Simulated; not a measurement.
**Quasiparticle gap of GeS (puckered layers in the stacking of the orthorhombic crystal)**

Wanted: the gap of GeS (puckered layers in the stacking of the orthorhombic crystal) with a many-body correction, and the time that it takes.

Program: an electronic-structure code. Level of theory: PBE, then G0W0 on it, plane waves, PAW. Results are calculated unless marked as measured.

## 1. Starting point

The cell holds 8 atoms: 4 Ge and 4 S. Its edges and angles: a = 4.300 Å, b = 3.640 Å, c = 43.000 Å, α = 90.0°, β = 90.0°, γ = 90.0°. Regions: layer 1, 4 atoms (2 Ge and 2 S); layer 2, 4 atoms (2 Ge and 2 S). Vacuum lies along c.

The start is a generated structure, not a measured one. The default PAW set here is soft_2. Its files were made with PBE. The Coulomb interaction is cut off across the vacuum.

## 2. Relaxation

The structure is relaxed first.

This step: DFT, PBE-D3(BJ), plane waves, PAW.

The input, input.yaml:

```yaml
crystal:
  lattice:
    - [4.3, 0.0, 0.0]
    - [0.0, 3.64, 0.0]
    - [0.0, 0.0, 43.0]
  atoms:
    - { symbol: Ge, position: [0.128, 0.25, 0.4079613953] }
    - { symbol: Ge, position: [0.628, 0.75, 0.4702944186] }
    - { symbol: S, position: [0.498, 0.75, 0.4150225581] }
    - { symbol: S, position: [0.998, 0.25, 0.4632332558] }
    - { symbol: Ge, position: [0.872, 0.75, 0.5920386047] }
    - { symbol: Ge, position: [0.372, 0.25, 0.5297055814] }
    - { symbol: S, position: [0.502, 0.25, 0.5849774419] }
    - { symbol: S, position: [0.002, 0.75, 0.5367667442] }
  periodic: [true, true, false]
kpoints:
  mp_grid: { grid: [6, 6, 1] }
hamiltonian:
  xc: pbe
  dispersion: d3bj
scf:
  occupations: { method: fermi_dirac, width: 0.02 }
relax:
  f_tol: 0.01
  max_steps: 100
  cell: {}
```

The run is started by

```bash
dft run input.yaml --threads 3 --pin off --max-ram 92160MiB --backend cuda --events-out ev --progress --plain --runs-dir out --devices 1 --max-vram 13GiB
```

Numbers of over 12 decimals in the logs are rounded to 6 here.

The log of the run:

```text
GPUs: using 1 of 1 available (devices: 1).
Engine: dft, x86_64-unknown-linux-gnu
Pseudopotentials: kind: paw
Pseudopotential: Ge, paw, valence charge 14, recommended cutoff 420 eV (normal), Ge.paw
Pseudopotential: S, paw, valence charge 6, recommended cutoff 420 eV (normal), S.paw
Functional definition: PBE
  parameter kappa = 0.804
  parameter beta = 0.066725
  exchange = pbe_x(kappa = kappa, mu = beta*pi^2/3)
  correlation = pbe_c(beta = beta)
device memory: the entry about to start is reckoned to put 5.0 GiB on a device that reports 55.4 GiB free (of which the cap on the GPU budget leaves the run 13.0 GiB)
GPU FFT provider: cuFFT
GPU libraries: cuBLAS 13.8.2, cuFFT 12.4.0, cuSOLVER 12.3.4
Crystal: 8 atoms, lattice volume = 673.036 Å³
Basis set: ecut = 420 eV, 13165 PW (Γ), exchange–correlation on 60×50×576 points (8 copies of the dense FFT grid, shifted against one another)
Bands: 48, of which v1, the nominal top of the filled ones, is band 40 counted from 1 (39 counted from 0)
Symmetry: 4 space group operations
Space group: P21/m (ITA 11), of the structure as read, at distance tolerance 8.8e-5 Å
k-points: 16 of 36
Non-local potential: Ge, projectors of the file, l = 0: 2, l = 1: 2, l = 2: 3, l = 3: 1
Non-local potential: S, projectors of the file, l = 0: 2, l = 1: 2, l = 2: 2
PAW form: soft (Blöchl's): semilocal exchange-correlation on the pseudo side does not see the compensation charge
PAW one-centre angular grid: Ge, 590 points (default); XC on 64 Gauss nodes
PAW one-centre angular grid: S, 110 points (default); XC on 64 Gauss nodes
Initial density: superposition of atomic densities (neutral atoms: chi_scale 0, normalization atom), corrected by the library's trained network
Initial wavefunctions: pseudopotential atomic-orbital guess
GPU buffer pool allocated for 216000 grid points (all kernels)
GPU transforms: local potential and band sums: pruned to the plane-wave sphere, on 30×25×288
Functional: x = pbe(κ = 0.804, μ = 0.219515), c = pbe(β = 0.066725)
SCF iter   1: F=—  HF=-20792.325703 eV  |F-HF|=—  |Δ(HF+E_count)|=         —  Δρ=1.12e-3  dr2=3.06e-2  ethr=1.77e-3  ⟨swp⟩=10.7  Hψ=3696  notcnv=0
preconditioner: auto → Resta (q_TF=auto, 1.913 Å⁻¹)  ε∞=1.5  [insulator: Δε(μ)=1.272 eV  Ē_g=18.123 eV  σ=0.020 eV  W_gap=1.00  n_scr=82 (ndim 8)  ℏωp=12.8 eV  f_vac=0.728  D(μ)=0.00/eV (n_scr^D=0)  ε∞_Penn≈1.5  vacuum switching on, ρ_ref=2.4e-2 e/Å³]
SCF iter   2: F=—  HF=-20792.324834 eV  |F-HF|=—  |Δ(HF+E_count)|=   8.69e-4  Δρ=9.11e-4  dr2=6.05e-2  ethr=3.83e-5  ⟨swp⟩=5.6  Hψ=2264  notcnv=0  defer=43
SCF iter   3: F=—  HF=-20792.317776 eV  |F-HF|=—  |Δ(HF+E_count)|=   7.06e-3  Δρ=3.62e-4  dr2=3.17e-3  ethr=3.83e-5  ⟨swp⟩=3.5  Hψ=1069  notcnv=0  defer=43
SCF iter   4: F=—  HF=-20792.317887 eV  |F-HF|=—  |Δ(HF+E_count)|=   1.11e-4  Δρ=1.53e-4  dr2=1.51e-4  ethr=3.97e-6  ⟨swp⟩=2.6  Hψ=1016  notcnv=0  defer=43
SCF iter   5: F=—  HF=-20792.318016 eV  |F-HF|=—  |Δ(HF+E_count)|=   1.29e-4  Δρ=5.38e-5  dr2=2.11e-5  ethr=1.89e-7  ⟨swp⟩=3.1  Hψ=1225  notcnv=0  defer=43
SCF iter   6: F=—  HF=-20792.318276 eV  |F-HF|=—  |Δ(HF+E_count)|=   2.60e-4  Δρ=1.24e-5  dr2=1.69e-6  ethr=2.64e-8  ⟨swp⟩=2.8  Hψ=1448  notcnv=0  defer=43
SCF iter   7: F=—  HF=-20792.318276 eV  |F-HF|=—  |Δ(HF+E_count)|=   2.29e-7  Δρ=4.85e-6  dr2=1.52e-7  ethr=2.12e-9  ⟨swp⟩=2.9  Hψ=1464  notcnv=0  defer=43
SCF iter   8: F=-20792.318276 eV  HF=-20792.318276 eV  |F-HF|=8.95e-10  |Δ(HF+E_count)|=   2.23e-7  Δρ=1.37e-6  dr2=2.37e-8  ethr=1.25e-10  ⟨swp⟩=6.0  Hψ=3166  notcnv=0
WARN: dispersion: an atom stands within reach of a switch of its C6 between two reference coordination numbers of its element: through that C6 alone, e_disp changes by 0.025 eV or more while the distances to its neighbours run over a stretch of 0.05 Å that contains this geometry (sites counted from 0 in the run's list of atoms or, in a supercell that it derives, in that cell's: here a list of 8) — site 1 (Ge): coordination number 3.482 (about 3.27 to 3.69 with every neighbour 0.05 Å farther or nearer), switch near 3.408 between the references 3.897 (weight 0.64) and 2.919 (weight 0.36), e_disp changing by some 0.03 eV; [rest of the remark cut]
SCF 1 converged in 8 iterations: F = -20792.318276 eV  dr2 = 2.37e-8
  greatest PAW one-centre occupation: 0.998 electrons in one spin orbital (limit 2), on the Ge atom at site 5 (counted from 0), in its partial waves of l = 2
relax step   1: F+E_penalty+E_count = -20792.31827599 eV  Δ(F+E_penalty+E_count) = +0.000e0 eV  max|allowed force component| = 1.519e-1 eV/Å  Δτ_max = 0.0000 Å  P = +1.871 N/m  Ω = 673.036 Å³  fix = [c, alpha, beta]  reactions: c +0.000 N/m; beta +0.000 N/m/rad  (8 SCF iters, dr2 threshold 1.00e-7 eV, accepted)
[... from here on, the SCF cycles and remarks between the steps are left out ...]
relax step   2: F+E_penalty+E_count = -20792.30594276 eV  Δ(F+E_penalty+E_count) = +1.233e-2 eV  max|allowed force component| = 1.618e-1 eV/Å  Δτ_max = 0.1946 Å  P = -0.094 N/m  Ω = 685.376 Å³  energy of the carried Pulay correction = -3.674e-4 eV  fix = [c, alpha, beta]  (7 SCF iters, dr2 threshold 8.00e-7 eV, rejected (line search))
relax step   3: F+E_penalty+E_count = -20792.34401075 eV  Δ(F+E_penalty+E_count) = -2.573e-2 eV  max|allowed force component| = 1.215e-1 eV/Å  Δτ_max = 0.0971 Å  P = +0.687 N/m  Ω = 681.209 Å³  energy of the carried Pulay correction = -2.441e-4 eV  fix = [c, alpha, beta]  reactions: c +0.000 N/m; beta +0.000 N/m/rad  (11 SCF iters, accepted)
relax step   4: F+E_penalty+E_count = -20792.33744775 eV  Δ(F+E_penalty+E_count) = +6.563e-3 eV  max|allowed force component| = 1.887e-1 eV/Å  Δτ_max = 0.0536 Å  P = -0.544 N/m  Ω = 684.885 Å³  energy of the carried Pulay correction = -3.529e-4 eV  fix = [c, alpha, beta]  (7 SCF iters, dr2 threshold 8.00e-7 eV, rejected (line search))
relax step   5: F+E_penalty+E_count = -20792.35236350 eV  Δ(F+E_penalty+E_count) = -8.353e-3 eV  max|allowed force component| = 3.414e-2 eV/Å  Δτ_max = 0.0261 Å  P = +0.153 N/m  Ω = 683.335 Å³  energy of the carried Pulay correction = -3.071e-4 eV  fix = [c, alpha, beta]  reactions: c +0.000 N/m; beta +0.000 N/m/rad  (10 SCF iters, accepted)
relax step   6: F+E_penalty+E_count = -20792.35544922 eV  Δ(F+E_penalty+E_count) = -3.086e-3 eV  max|allowed force component| = 1.274e-2 eV/Å  Δτ_max = 0.0410 Å  P = -0.010 N/m  Ω = 684.953 Å³  energy of the carried Pulay correction = -3.549e-4 eV  fix = [c, alpha, beta]  reactions: c +0.000 N/m; beta -0.000 N/m/rad  (7 SCF iters, dr2 threshold 7.28e-8 eV, accepted)
relax step   7: F+E_penalty+E_count = -20792.35561155 eV  Δ(F+E_penalty+E_count) = -1.623e-4 eV  max|allowed force component| = 5.005e-3 eV/Å  Δτ_max = 0.0056 Å  P = +0.001 N/m  Ω = 684.646 Å³  energy of the carried Pulay correction = -3.458e-4 eV  fix = [c, alpha, beta]  reactions: c -0.000 N/m; beta -0.000 N/m/rad  (6 SCF iters, dr2 threshold 1.02e-8 eV, accepted)
relax step   8: F+E_penalty+E_count = -20792.35594343 eV  Δ(F+E_penalty+E_count) = -3.319e-4 eV  max|allowed force component| = 5.000e-3 eV/Å  Δτ_max = 0.0000 Å  P = +0.001 N/m  Ω = 684.646 Å³  fix = [c, alpha, beta]  reactions: c +0.000 N/m; beta -0.000 N/m/rad  stress off target by 1.82e-2 N/m on what of the cell is left free  SCF on the basis re-selected at this cell (its energy is not comparable with the rows above)  (8 SCF iters)
basis re-selected at this cell: Δ(F+E_penalty+E_count) = -3.319e-4 eV, ΔP = +0.001 N/m vs the last step (what re-selecting the basis moved, of the pressure what is left beyond the Pulay correction that the steps carried, after the strain that the cell walked since its last selection, with what the two solves' SCF thresholds leave and, on support functions, any second-order correction that the steps lacked; it is no m [...]
dispersion: the relaxed geometry stands within reach of a switch of an atom's C6, across which e_disp changes (each atom's share, over what another start of this relaxation can change, by strains that relax.cell.fix and crystal.periodic leave, which move a neighbour at the mean distance by 0.05 Å at the most, and each atom moved with its periodic images by 0.025 Å at the most, and none along a coordinate that relax.c [...]
SCF converged after 8 iterations
Free energy (F): -20792.355943 eV
Harris-Foulkes:  -20792.355943 eV  (|F-HF|=2.95e-9)
Internal energy: -20792.355943 eV  (E = F + TS)
E sigma→0 (E₀):  -20792.355943 eV
Fermi energy:    -4.184874 eV
--- Per-component energies (eV) ---
  E_band       = -1583.926157
  E_kinetic    = 862.129821
  E_local      = -277172.521443  (includes V_loc(G=0)·N_el)
  E_nonlocal   = 1771.249484
  E_hartree    = 137396.909288
  E_xc         = -688.092532
  E_vxc        = -603.578400  (∫ρ·V_xc dr)
  E_paw        = -10460.925209  (= ΣΔE_a)
  E_vpaw       = -1235.025482  (= ΣTr[D̂ρ^β])
  E_aug_tail   = 0.001296  (compensation charges beyond the density's cutoff)
  E_ewald      = 127501.062023
  E_disp       = -2.168673  (pairwise vdW)
  E_smearing   = -0.000000  (= −TS)
  E_closure    = -0.000000  (closes the sum)
  Σ components = -20792.355943   (vs F -20792.355943, Δ=0.00e0)
--- Forces (eV/Å), atoms counted from 1 ---
  atom   1  Ge     0.00335331    -0.00000000     0.00059082
  atom   2  Ge    -0.00218880    -0.00000000     0.00496259
  atom   3  S     -0.00083691     0.00000000    -0.00500005
  atom   4  S      0.00058322     0.00000000    -0.00038410
  atom   5  Ge    -0.00335331     0.00000000    -0.00059082
  atom   6  Ge     0.00218880     0.00000000    -0.00496259
  atom   7  S      0.00083691    -0.00000000     0.00500005
  atom   8  S     -0.00058322    -0.00000000     0.00038410
  max |Σ_I F_I| component: 1.08e-19 eV/Å
--- 2D stress c σ (N/m, compression-positive) ---
       -0.015958      -0.000000       0.000000
       -0.000000       0.018228       0.000000
        0.000000       0.000000      -0.000000
  P = ½ c Tr σ = 0.0011 N/m
--- Band table (eV; the first three rows and the last of 16) ---
  k-point 0: bands = [... 36 lower, -6.5089, -6.4180, -5.3112, -4.9465, -3.4245, -2.3464, -2.0970, -2.0333, ... 4 higher]
  k-point 1: bands = [... 36 lower, -6.5092, -6.0292, -5.3286, -5.0991, -3.2188, -2.3670, -1.9053, -1.8982, ... 4 higher]
  k-point 2: bands = [... 36 lower, -6.2784, -5.9129, -5.6207, -5.5671, -3.3872, -3.1264, -2.5893, -2.3643, ... 4 higher]
  k-point 15: bands = [... 36 lower, -6.5337, -6.5337, -6.1447, -6.1447, -1.5908, -1.5908, -1.5485, -1.5485, ... 4 higher]
  ° read free of the cell's end (the report's vacuum.weakly_bound_levels)
--- Relaxed structure (7 steps of the walk, 5 accepted, 1 SCFs on fresh bases) ---
  F+E_penalty+E_count = -20792.35594343 eV   max|allowed force component| = 5.000e-3 eV/Å   (the final SCF, on the basis selected at the relaxed cell)
  cell:  # Å, volume = 684.6456 Å³
    - [4.324779, 0.0, 0]
    - [0.0, 3.681573, 0.0]
    - [0, 0.0, 43.0]
  atoms:
    - { symbol: Ge, position: [0.121372, 0.25, 0.407915] }
    - { symbol: Ge, position: [0.625276, 0.75, 0.468653] }
    - { symbol: S, position: [0.498396, 0.75, 0.413238] }
    - { symbol: S, position: [1.001292, 0.25, 0.462847] }
    - { symbol: Ge, position: [0.878628, 0.75, 0.592085] }
    - { symbol: Ge, position: [0.374724, 0.25, 0.531347] }
    - { symbol: S, position: [0.501604, 0.25, 0.586762] }
    - { symbol: S, position: [-0.00129181, 0.75, 0.537153] }
```

It took 34 s on 1 × NVIDIA H100 80GB HBM3 (shared by 6 runs) with 3 threads of AMD EPYC 7R13 (Zen 3), shared host; peak memory 1.1 GiB; 68 s of CPU time.

Step by step:

```
step  energy less that of the first step (eV)  largest force component (eV/Å)  volume (Å³)
   1                                   0.0000                          0.1519       673.04
   2                                   0.0123                          0.1618       685.38
   3                                  -0.0257                          0.1215       681.21
   4                                  -0.0192                          0.1887       684.89
   5                                  -0.0341                          0.0341       683.33
   6                                  -0.0372                          0.0127       684.95
   7                                  -0.0373                          0.0050       684.65
  8*                                  -0.0377                          0.0050       684.65
```

Relaxation steps marked * repeat the geometry before them on a plane-wave basis chosen anew for their cell, so energy and pressure can jump there. Relaxation steps 2, 4 were tried and not accepted.

The run keeps the 4 symmetry operations that it works with, so distortions that break them were not tested.

```
cell as run  before  after  change
      a (Å)   4.300  4.325  +0.6 %
      b (Å)   3.640  3.682  +1.1 %
```

The atoms that moved most (Å, along periodic axes as changes of fractional coordinates times the final cell, across vacuum about the mean position):

```
atom      dx     dy      dz  length
  S3   0.002  0.000  -0.077   0.077
  S7  -0.002  0.000   0.077   0.077
 Ge2  -0.012  0.000  -0.071   0.072
 Ge6   0.012  0.000   0.071   0.072
 Ge5   0.029  0.000   0.002   0.029
 Ge1  -0.029  0.000  -0.002   0.029
  S8  -0.014  0.000   0.017   0.022
  S4   0.014  0.000  -0.017   0.022
```

The program's warnings for this run: band table not solved further; dispersion switch in reach; relaxed geometry near dispersion switch.

[end of part 1 of 3]

[Paths, hosts, dates, memory and timing lines, banners, echoed tables and standing remarks are left out of the program output.]

[Logs are printed without paths, hosts, clocks, repeated set-up lines and the standing remarks that a program may print on its own settings, such as how far it seeks lower states.]

[Runs of the session that timed out or met a known fault of the program may be left out.]

[Cells called generated may have been cut or substituted from an entry of the Crystallography Open Database or the Materials Project.]

[Hosts, paths, dates, database ids (printed as entryN), source tags and the programs' standing remarks are cut or masked in the printed files.]
